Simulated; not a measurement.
Computed results, one entry a study.

```cif
data_b
_symmetry_space_group_name_H-M 'P 1'
_symmetry_Int_Tables_number 1
_cell_length_a 7.5000
_cell_length_b 7.5000
_cell_length_c 1.5490
_cell_angle_alpha 90.000
_cell_angle_beta 90.000
_cell_angle_gamma 90.000
_cell_volume 87.13
loop_
_atom_site_label
_atom_site_type_symbol
_atom_site_fract_x
_atom_site_fract_y
_atom_site_fract_z
_atom_site_occupancy
B1 B 0.50000 0.50000 0.00000 1
_calc_subject 'linear B chain under tension and compression'
_calc_method 'DFT PBE, plane waves, PAW; relaxation of a chain's period (and 2 further levels or steps)'
_calc_program 'unnamed code'
_calc_settings_of_one_run 'cutoff 420 eV, 1×1×52 k-mesh, Fermi-Dirac occupations, smearing width 0.05 eV, collinear spin, starting moments 0.3 μB'
_calc_cost '11 runs, 3.2 min in all on 4 threads of Arm Neoverse V2, shared host (the runs of this entry)'
_calc_notes 'Values taken over the cell’s volume include its vacuum. The program’s warnings: filled band counts differ across k points and seeded moment not kept. The lead’s cell of one atom keeps the chain straight and evenly spaced; a zigzag or dimerised form may lie lower.'
_calc_relaxed_cell_length '1.549 Å'
_calc_conductance_at_period_x_0p88 '2.00 G₀'
_calc_conductance_at_period_x_1p0 '2.00 G₀'
_calc_conductance_at_period_x_1p13 '2.00 G₀'
_calc_conductance_at_period_x_1p3 '2.00 G₀'
_calc_absolute_moment_at_period_x_0p88 '0 μB'
_calc_absolute_moment_at_period_x_1p0 '0 μB'
_calc_absolute_moment_at_period_x_1p3 '0 μB'
```

[Logs are printed without paths, hosts, clocks, repeated set-up lines and the standing remarks that a program may print on its own settings, such as how far it seeks lower states.]

[Hosts, paths, dates, database ids (printed as entryN), source tags and the programs' standing remarks are cut or masked in the printed files.]
